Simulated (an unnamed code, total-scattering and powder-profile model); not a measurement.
**Local structure from G(r)**

The sample is crystalline Cr2CdAs2. Simulated PDF in the usual small-box form: Gaussian pair peaks weighted by bi bj/⟨b⟩² (atomic numbers for X-rays), the baseline −4πρ₀r, resolution damping and a Fourier cut at Qmax. Settings: X-ray weights (bi = Z), Uiso Cd 0.0071, As 0.0077, Cr 0.0085 Å², Qmax 24 Å⁻¹, Qdamp 0.06 Å⁻¹, Qbroad 0.01 Å⁻¹, δ₂ 1 Å², r up to 10.0 Å.

r (Å), G (Å⁻²) and a bar:
```
     0.90      -0.68 #######
     1.05      -0.78 #######
     1.20      -0.89 #######
     1.35      -1.01 ######
     1.50      -1.10 ######
     1.65      -1.24 ######
     1.80      -1.32 #####
     1.95      -1.46 #####
     2.10      -1.40 #####
     2.25       0.05 ##########
     2.40       2.01 #################
     2.55       0.00 ##########
     2.70      -1.66 ####
     2.85      -1.26 #####
     3.00       0.69 ############
     3.15       5.88 ##############################
     3.30       3.74 #######################
     3.45      -1.10 ######
     3.60      -0.89 #######
     3.75      -0.84 #######
     3.90      -1.74 ####
     4.05      -0.13 #########
     4.20       1.89 ################
     4.35      -1.00 ######
     4.50      -2.84 
     4.65      -1.59 ####
     4.80       0.85 #############
     4.95      -0.76 #######
     5.10      -1.29 #####
     5.25       0.71 ############
     5.40       0.49 ###########
     5.55       1.78 ################
     5.70       2.29 ##################
     5.85       1.64 ###############
     6.00       0.07 ##########
     6.15      -2.17 ##
     6.30      -0.95 ######
     6.45      -0.21 #########
     6.60       1.15 ##############
     6.75       2.52 ##################
     6.90       0.19 ##########
     7.05      -2.00 ###
     7.20      -2.78 
     7.35      -1.48 #####
     7.50       0.51 ############
     7.65       0.51 ############
     7.80      -1.24 #####
     7.95      -1.20 ######
     8.10       0.95 #############
     8.25       2.80 ###################
     8.40       0.87 #############
     8.55       0.59 ############
     8.70       1.16 ##############
     8.85       1.32 ##############
     9.00       0.77 ############
     9.15      -1.38 #####
     9.30      -0.87 #######
     9.45      -1.59 ####
     9.60      -0.61 ########
     9.75      -1.04 ######
     9.90      -1.46 #####
```

**Question.** Assign the peaks at low r and give the coordination.

| maximum (Å) | G (Å⁻²) | heaviest pairs near it |
| --- | --- | --- |
| 2.40 | 2.0 | As–Cr 2.390 Å, 4 per As on average; As–As 2.507 Å, 1 per As on average |
| 3.20 | 6.5 | Cd–As 3.203 Å, 8 per Cd on average; Cd–Cr 3.196 Å, 8 per Cd on average |
| 3.68 | -0.7 | As–As 3.763 Å, 4 per As on average; Cd–As 3.593 Å, 2 per Cd on average |
| 4.18 | 1.9 | As–Cr 4.226 Å, 4 per As on average; Cd–Cd 4.168 Å, 4 per Cd on average; As–As 4.168 Å, 4 per As on average |

Weights bi bj/⟨b⟩² an atom pair: Cd–Cd 2.19, Cd–As 1.51, Cd–Cr 1.10, As–As 1.04, As–Cr 0.75, Cr–Cr 0.55.

Further pairs under 3.3 Å, not among the heaviest above: Cr–Cr 2.947 Å, 4 per Cr.

Below the shortest distance G follows −4πρ₀r with ρ₀ = 0.0594 Å⁻³, a slope of -0.746 Å⁻³. The cut at Qmax adds ripples of period 2π/Qmax = 0.26 Å.

The structure:

Space group I4/mmm (no. 139), a = 4.1681 Å, c = 9.6916 Å.

| site | atom | x | y | z |
| --- | --- | --- | --- | --- |
| 2a | Cd | 0 | 0 | 0 |
| 4e | As | 1/2 | 1/2 | 0.1293 |
| 4d | Cr | 1/2 | 0 | 1/4 |

The structure is made up (other elements in a known structure type) and was relaxed with DFT (PBEsol) in that symmetry; it need not be stable.

Run time: 2.1 min on 4 threads of Intel Xeon Platinum 8488C (Sapphire Rapids), shared host (unnamed code, cell relaxation, PBEsol, spin-polarised, Cr2CdAs2, 5 atoms, k-mesh 10×10×10, cutoff 420 eV).

[Logs are printed without paths, hosts, clocks, repeated set-up lines and the standing remarks that a program may print on its own settings, such as how far it seeks lower states.]

[A formula made up here can match a known compound.]
